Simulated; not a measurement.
# Photoemission of Si(111) with F on 25 % of the top atoms and H on the rest, part 3 of 3

Wanted: the XPS lines and the band structure of Si(111) with F on 25 % of the top atoms and H on the rest.

DFT, PBE, plane-wave PAW, default files, scalar-relativistic.

So far: Set-up; Bands by layer.

### 2. Bands by layer (continued)

Window up to 4.6 eV. Shell moments, by row:

| element | shell | occupied states an atom | centre of occupied part (eV) | rms width of occupied part (eV) | centre up to the window's top (eV) | rms width up to the window's top (eV) |
| --- | --- | --- | --- | --- | --- | --- |
| F | 2s | 1.858 | -23.58 | 4.004 | -22.69 | 6.175 |
| F | 2p | 5.605 | -5.815 | 1.944 | -5.579 | 2.392 |
| H | 1s | 1.036 | -4.959 | 2.346 | -2.821 | 4.204 |
| Si | 3s | 1.17 | -7.978 | 2.479 | -4.988 | 5.361 |
| Si | 3p | 2.746 | -3.721 | 2.664 | -1.267 | 4.026 |

The spectra weight each projected shell by its atomic cross section (Dirac–Hartree–Slater) and angular factor, for unpolarised light with the analyser at 60° from the beam. Broadening, on top of any smearing of the DOS itself: a Gaussian of 0.3 eV and a Lorentzian of 0.1 eV plus 0 times the binding energy (full widths), Fermi edge at 300 K. Each atom is damped by exp[−depth/(λ cos θ)], θ = 60° from the normal, λ from the universal curve. Curves are cut 10 eV under the photon energy, above any shell that the free atom's threshold puts out of reach, or at the lower edge of the window: 11.2 eV at 21.2 eV, 26.5 eV at 100 eV, 26.5 eV at 1486.7 eV and 26.5 eV at 5414.7 eV. Dipole terms alone, which is rough above 3 keV; no background, satellites or final-state effects.

How the area divides among the shells (%):

| shell | 21.2 eV | 100 eV | 1486.7 eV | 5414.7 eV |
| --- | --- | --- | --- | --- |
| F 2s | 0.0 | 11.8 | 16.3 | 12.5 |
| F 2p | 45.6 | 52.4 | 4.0 | 0.9 |
| H 1s | 31.8 | 1.4 | 0.1 | 0.0 |
| Si 3s | 6.3 | 11.0 | 58.3 | 78.2 |
| Si 3p | 16.3 | 23.3 | 21.3 | 8.4 |

Cross sections used, in Mb an electron:

| shell | 21.2 eV | 100 eV | 1486.7 eV | 5414.7 eV |
| --- | --- | --- | --- | --- |
| F 2s | - | 0.28 | 0.0014 | 4.0e-5 |
| F 2p | 2.0 | 0.42 | 1.3e-4 | 1.0e-6 |
| H 1s | 1.9 | 0.019 | 3.0e-6 | 3.7e-8 |
| Si 3s | 0.13 | 0.076 | 5.3e-4 | 2.1e-5 |
| Si 3p | 0.15 | 0.070 | 8.8e-5 | 1.1e-6 |

Regions along c: top from 13.9 to 21.2 Å, middle from 10.3 to 13.9 Å, bottom from 3.0 to 10.3 Å.

States with weight above 0.08 nearest the zero at Γ of the zone, within the window kept, -7.4 to 4.9 eV (levels that the program groups as degenerate share a row):

| E (eV) | weight, total | weight, top | weight, middle | weight, bottom |
| --- | --- | --- | --- | --- |
| -1.29 | 0.94 | 0.25 | 0.37 | 0.31 |
| -0.86 | 1.99 | 0.36 | 1.20 | 0.43 |
| -0.43 | 1.98 | 0.89 | 0.12 | 0.97 |
| 0.00 | 1.98 | 0.64 | 0.78 | 0.56 |
| 1.52 | 0.11 | 0.09 | 0.02 | 0.01 |
| 1.83 | 0.86 | 0.23 | 0.42 | 0.21 |
| 2.07 | 0.24 | 0.08 | 0.05 | 0.11 |
| 2.18 | 0.73 | 0.34 | 0.07 | 0.33 |
| 2.50 | 0.94 | 0.14 | 0.48 | 0.32 |
| 3.10 | 1.97 | 0.46 | 0.94 | 0.57 |

The largest force component on a free atom is 0.002 eV/Å, so the atoms are at rest for these settings too.

### 3. Core levels by total-energy differences

XPS shifts tell sites apart. Each chosen atom gets a core hole in a self-consistent pass of its own.

The input, input.yaml:

```yaml
crystal:
  lattice:
    - [7.6791796437, 0.0, 0.0]
    - [3.8395898218, 6.6503646517, 0.0]
    - [0.0, 0.0, 24.1437769138]
  atoms:
    - { symbol: F_h, position: [0.0, 0.0, 0.7103870482] }
    - { symbol: H, position: [0.5003379574, -0.0006759148, 0.7061410585] }
    - { symbol: H, position: [-0.0006759148, 0.5003379574, 0.7061410585] }
    - { symbol: H, position: [0.5003379574, 0.5003379574, 0.7061410585] }
    - { symbol: Si_h, position: [0.0, 0.0, 0.6426013704] }
    - { symbol: Si, position: [0.4998445774, 0.0003108452, 0.6439227454] }
    - { symbol: Si, position: [0.0003108452, 0.4998445774, 0.6439227454] }
    - { symbol: Si_h, position: [0.4998445774, 0.4998445774, 0.6439227454] }
    - { symbol: Si_h, position: [0.8326766657, 0.3346466686, 0.6116074215] }
    - { symbol: Si, position: [0.3333333333, 0.3333333333, 0.6117854778] }
    - { symbol: Si, position: [0.8326766657, 0.8326766657, 0.6116074215] }
    - { symbol: Si, position: [0.3346466686, 0.8326766657, 0.6116074215] }
    - { symbol: Si, position: [0.8335053389, 0.3329893223, 0.5136775378] }
    - { symbol: Si, position: [0.3333333333, 0.3333333333, 0.5139546663] }
    - { symbol: Si, position: [0.8335053389, 0.8335053389, 0.5136775378] }
    - { symbol: Si, position: [0.3329893223, 0.8335053389, 0.5136775378] }
    - { symbol: Si_h, position: [0.1667920878, 0.1667920878, 0.4806452118] }
    - { symbol: Si, position: [0.6664158244, 0.1667920878, 0.4806452118] }
    - { symbol: Si, position: [0.1667920878, 0.6664158244, 0.4806452118] }
    - { symbol: Si, position: [0.6666666667, 0.6666666667, 0.4806390918] }
    - { symbol: Si, position: [0.1666666667, 0.1666666667, 0.382862757] }
    - { symbol: Si, position: [0.6666666667, 0.1666666667, 0.382862757] }
    - { symbol: Si, position: [0.1666666667, 0.6666666667, 0.382862757] }
    - { symbol: Si, position: [0.6666666667, 0.6666666667, 0.382862757] }
    - { symbol: Si, position: [0.0, 0.0, 0.350400852] }
    - { symbol: Si, position: [0.5, 0.0, 0.350400852] }
    - { symbol: Si, position: [0.0, 0.5, 0.350400852] }
    - { symbol: Si, position: [0.5, 0.5, 0.350400852] }
    - { symbol: H, position: [0.0, 0.0, 0.289929783] }
    - { symbol: H, position: [0.5, 0.0, 0.289929783] }
    - { symbol: H, position: [0.0, 0.5, 0.289929783] }
    - { symbol: H, position: [0.5, 0.5, 0.289929783] }
kpoints:
  mp_grid: { grid: [3, 3, 1] }
scf:
  occupations: { method: fermi_dirac, width: 0.02 }
  n_extra_bands: 23
hamiltonian:
  xc: pbe
  pseudopotentials: { kind: paw }
output:
  forces: true
  write_potential: true
  volumetric_format: []
  core_levels:
    shells: { F_h: "1s", Si_h: "2p" }
    counted_from: conduction_bottom
    add_spin: always
efield:
  axis: 3
  dipole_correction: true
```

On the command line:

```sh
> dft run input.yaml --threads 4 --pin off --max-ram 8192MiB --backend cpu --events-out ev --progress --plain --runs-dir out
```

Numbers of over 12 decimals in the logs are rounded to 6 here.

Log:

```text
[...]
Crystal: 32 atoms, lattice volume = 1233.007 Å³
Basis set: ecut = 420 eV, 24051 PW (Γ), exchange–correlation on 108×108×324 points (8 copies of the dense FFT grid, shifted against one another)
Bands: 78, of which v1, the nominal top of the filled ones, is band 55 counted from 1 (54 counted from 0)
Symmetry: 1 space group operations
[...]
k-points: 5 of 9 (time reversal used)
[...]
SCF iter   1: F=—  HF=-16178.868849 eV  |F-HF|=—  |Δ(HF+E_count)|=         —  Δρ=2.00e-3  dr2=4.88e-1  ethr=1.77e-3  p=-0.166 e·Å  D=-2.43e-2 V/Å  ΔV_dip=0.59 eV  dr2_dipole=5.63e-3  V_vac-E_F(+/−)=4.30/3.71 eV  ⟨swp⟩=8.4  Hψ=2193  notcnv=0  defer=18
[...]
SCF iter   9: F=-16178.797616 eV  HF=-16178.797616 eV  |F-HF|=2.86e-10  |Δ(HF+E_count)|=   4.58e-8  Δρ=8.09e-7  dr2=1.34e-8  ethr=9.09e-11  p=-0.158 e·Å  D=-2.32e-2 V/Å  ΔV_dip=0.56 eV  dr2_dipole=5.66e-12  V_vac-E_F(+/−)=4.68/4.12 eV  ⟨swp⟩=27.8  Hψ=4138  notcnv=0
SCF 1 converged in 9 iterations: F = -16178.797616 eV  dr2 = 1.34e-8
[...]
── core hole 1/5: 1s of F_h 0 ──
── 1s of F_h 0: 684.953 eV over the cell without the hole, in 15 iterations ──
── core hole 2/5: 2p of Si_h 4 ──
── 2p of Si_h 4: 100.755 eV over the cell without the hole, in 14 iterations ──
── core hole 3/5: 2p of Si_h 7 ──
── 2p of Si_h 7: 100.048 eV over the cell without the hole, in 15 iterations ──
── core hole 4/5: 2p of Si_h 8 ──
── 2p of Si_h 8: 99.886 eV over the cell without the hole, in 16 iterations ──
── core hole 5/5: 2p of Si_h 16 ──
── 2p of Si_h 16: 99.910 eV over the cell without the hole, in 14 iterations ──
SCF converged after 9 iterations
Free energy (F): -16178.797616 eV
[...]
Internal energy: -16178.797616 eV  (E = F + TS)
E sigma→0 (E₀):  -16178.797616 eV
Fermi energy:    0.089834 eV
Dipole field:    D = -0.023197 V/Å  (p = -0.158063 e·Å, saw-weighted, corrected)
Work function:   Φ+ = 4.6766 eV   Φ− = 4.1165 eV
[...]
--- Forces (eV/Å), atoms counted from 1 ---
  atom   1  F_h      0.00000009    -0.00000076     0.00205824
  atom   2  H       -0.00000006     0.00090863    -0.00118347
  atom   3  H        0.00078702    -0.00045428    -0.00118347
  atom   4  H       -0.00078691    -0.00045433    -0.00118342
  atom   5  Si_h    -0.00000002     0.00000134    -0.00124741
  atom   6  Si      -0.00000002     0.00046382    -0.00032916
  atom   7  Si       0.00040164    -0.00023198    -0.00032912
  atom   8  Si_h    -0.00040155    -0.00023199    -0.00032911
  atom   9  Si_h    -0.00000004    -0.00036828     0.00083868
  atom  10  Si      -0.00000000     0.00000010     0.00124447
  atom  11  Si       0.00031873     0.00018394     0.00083833
  atom  12  Si      -0.00031863     0.00018393     0.00083825
  atom  13  Si      -0.00000011     0.00030767     0.00052324
  atom  14  Si       0.00000018    -0.00000026    -0.00113754
  atom  15  Si      -0.00026674    -0.00015375     0.00052334
  atom  16  Si       0.00026678    -0.00015388     0.00052329
  atom  17  Si_h    -0.00042069    -0.00024312     0.00006999
  atom  18  Si       0.00042066    -0.00024287     0.00007005
  atom  19  Si       0.00000013     0.00048596     0.00006990
  atom  20  Si      -0.00000016     0.00000025     0.00006627
  atom  21  Si       0.00098763     0.00056961    -0.07349435
  atom  22  Si      -0.00098761     0.00056989    -0.07349417
  atom  23  Si       0.00000006    -0.00114001    -0.07349442
  atom  24  Si      -0.00000020     0.00000021    -0.07686455
  atom  25  Si       0.00000013    -0.00000019     0.85435061
  atom  26  Si      -0.00000018    -0.00208969     0.84924252
  atom  27  Si      -0.00180967     0.00104510     0.84924228
  atom  28  Si       0.00180976     0.00104517     0.84924236
  atom  29  H        0.00000007    -0.00000010    -0.77602368
  atom  30  H       -0.00000008    -0.00000635    -0.77648193
  atom  31  H       -0.00000542     0.00000327    -0.77648218
  atom  32  H        0.00000552     0.00000332    -0.77648197
  max |Σ_I F_I| component: 1.87e-6 eV/Å
--- Band table (eV; the first three rows and the last of 5) ---
  k-point 0: bands = [... 51 lower, -0.8900, -0.8900, -0.4547, -0.4547, 0.6270, 0.6601, 0.6601, 1.0676, ... 19 higher]
  k-point 1: bands = [... 51 lower, -1.7335, -1.4907, -1.3793, -0.8513, 0.7838, 1.3618, 1.4762, 1.5982, ... 19 higher]
  k-point 2: bands = [... 51 lower, -1.7335, -1.4907, -1.3793, -0.8513, 0.7838, 1.3618, 1.4762, 1.5982, ... 19 higher]
  k-point 4: bands = [... 51 lower, -2.2158, -1.7671, -1.6246, -1.5967, 1.6798, 2.0552, 2.1090, 2.1330, ... 19 higher]
--- Core levels from the conduction bottom, as differences alone (as output.core_levels.counted_from types it; a hole's nearest image at 7.7 Å) ---
  the holes have spin, as output.core_levels.add_spin types it
  atom         alike  shell      binding/eV   shift/eV difference/eV images/eV   SCF
  F_h 0            1     1s               –     +0.000       684.953         –    15
  Si_h 4           1     2p               –     +0.000       100.755         –    14
  Si_h 7           1     2p               –     -0.706       100.048         –    15
  Si_h 8           1     2p               –     -0.868        99.886         –    16
  Si_h 16          1     2p               –     -0.845        99.910         –    14
  the dataset of F_h with a 1s hole: scattering error 0.016 eV (0.001 eV in the local channel); free atom: scalar-relativistic, large and small components
  the dataset of Si_h with a 2p hole: scattering error 0.000 eV (0.000 eV in the local channel); free atom: scalar-relativistic, large and small components
  the two lines of Si_h's 2p: 2p1/2 +0.408 eV and 2p3/2 -0.204 eV off its levels, 1 : 2 in strength
  F_h 0 1s: stability_check_not_made
```

It took 3.4 min on 4 threads of Intel Xeon at 2.80GHz (Skylake/Cascade Lake), shared host; peak memory 2.7 GiB.

This step gave:

```yaml
symmetry_operations: 1
```

Each level is the free energy with the hole less that without it. The electron stays in the lowest empty state, so these are excitation energies, not binding energies. The hole's nearest image is 7.7 Å away.

| atom | region | shell | level (eV) | shift (eV) | potential at nucleus, shift (V) | j lines (eV) | doubts |
| --- | --- | --- | --- | --- | --- | --- | --- |
| F1 | adsorbate | 1s | 684.95 | - | +0.00 | - | stability check not made |
| Si5 | layer 1 | 2p | 100.75 | +0.84 | +0.84 | 101.16 / 100.55 | - |
| Si8 | layer 1 | 2p | 100.05 | +0.14 | -0.16 | 100.46 / 99.84 | - |
| Si9 | layer 2 | 2p | 99.89 | -0.02 | -0.22 | 100.29 / 99.68 | - |
| Si17 | middle | 2p | 99.91 | +0.00 | +0.00 | 100.32 / 99.71 | - |

Levels of p, d and f shells are means over their two j lines, weighted by degeneracy; the splitting comes from the atom's own solve. Shifts count from the last listed atom of each element. With the electron kept in the cell, its attraction to the hole differs by site and enters these shifts. A higher potential at the nucleus binds core electrons more tightly, so that column is a rough initial-state shift.

The Si 2p lines of the listed atoms alone (other atoms of the cell aren't counted), as Gaussians 0.8 eV wide, no depth weighting. Table of intensity by Si 2p level; read off at these points:

| Si 2p level (eV) | intensity (%) |
| --- | --- |
| 98.20 | 0.00397 |
| 98.40 | 0.0453 |
| 98.60 | 0.365 |
| 98.80 | 2.10 |
| 99.00 | 8.61 |
| 99.20 | 25.3 |
| 99.40 | 53.5 |
| 99.60 | 83.1 |
| 99.80 | 98.7 |
| 99.89 | 100.0 |
| 100.00 | 98.3 |
| 100.20 | 92.1 |
| 100.40 | 84.4 |
| 100.60 | 70.0 |
| 100.80 | 50.2 |
| 101.00 | 32.9 |
| 101.20 | 21.4 |
| 101.40 | 13.2 |
| 101.60 | 6.68 |
| 101.80 | 2.55 |
| 102.00 | 0.703 |
| 102.20 | 0.138 |
| 102.40 | 0.0192 |
| 102.60 | 0.00190 |

### 4. Results

| Item | Value |
| --- | --- |
| ionisation potential | 5.22 eV (upper face; lower face 4.66 eV) |
| electron affinity (Kohn–Sham) | 4.14 eV (slab's lowest empty level against the upper vacuum) |
| Si core shifts among the listed atoms, from the last listed one | -0.02 to +0.84 eV |

What this shows: The valence top of Si(111) with F on 25 % of the top atoms and H on the rest lies 5.22 eV (upper face; lower face 4.66 eV) below the vacuum and the lowest empty level 4.14 eV below the vacuum of the upper face. Only the strongest levels a point were stored, too few to count surface states. The upper face's value lies 0.56 eV above that of the hydrogen-covered lower face; the difference is the dipole step of the groups. Core shifts: Si -0.02 to +0.84 eV. Among the sites run, the most bound Si 2p level is that of Si5 (layer 1), bonded to 3 Si and 1 F; the least bound, 0.87 eV shallower, that of Si9 (layer 2), bonded to 4 Si. That is the order that electronegative neighbours give as a rule, though screening of the hole enters too. These are excitation energies with the electron kept in the cell, so its attraction to the hole, which differs by site, enters the order. At 21.2 eV the valence spectrum has its highest listed peaks within 10.8 eV at 2.9 eV (H 1s), 3.7 eV (H 1s), 5.4 eV (F 2p) and 6.7 eV (mixed, F 2p leading). At 1486.7 eV the valence spectrum has its highest listed peaks within 13 eV at 6.6 eV (Si 3s), 8.3 eV (Si 3s), 9.0 eV (Si 3s), 9.6 eV (Si 3s) and 10.6 eV (Si 3s), and the deeper F 2s line at 24.6 eV is higher still. The shell named is the one with most of the intensity, cross sections included, not always the one with most states there. In the main run, from 1486.7 eV towards hard X-rays the Si 3s share grows by 20 points, as its cross section falls more slowly with photon energy than those of the shells it gains on. The spectra rest on a 3×3×1 mesh, so closely spaced maxima can be ripples of the mesh. The slab's own atoms span 7.1 Å, so bulk bands appear as a few quantum-well levels, and states of the two faces can mix. The affinity uses the Kohn–Sham gap, which is too small, so the true affinity is lower and the true ionisation potential usually higher.

[Logs are printed without paths, hosts, clocks, repeated set-up lines and the standing remarks that a program may print on its own settings, such as how far it seeks lower states.]

[Hosts, paths, dates, database ids (printed as entryN), source tags and the programs' standing remarks are cut or masked in the printed files.]

[Maps of the electrostatic potential energy from the program leave out the sawtooth potential of an applied field or a dipole correction, so their vacuum need not be flat; work functions include it.]
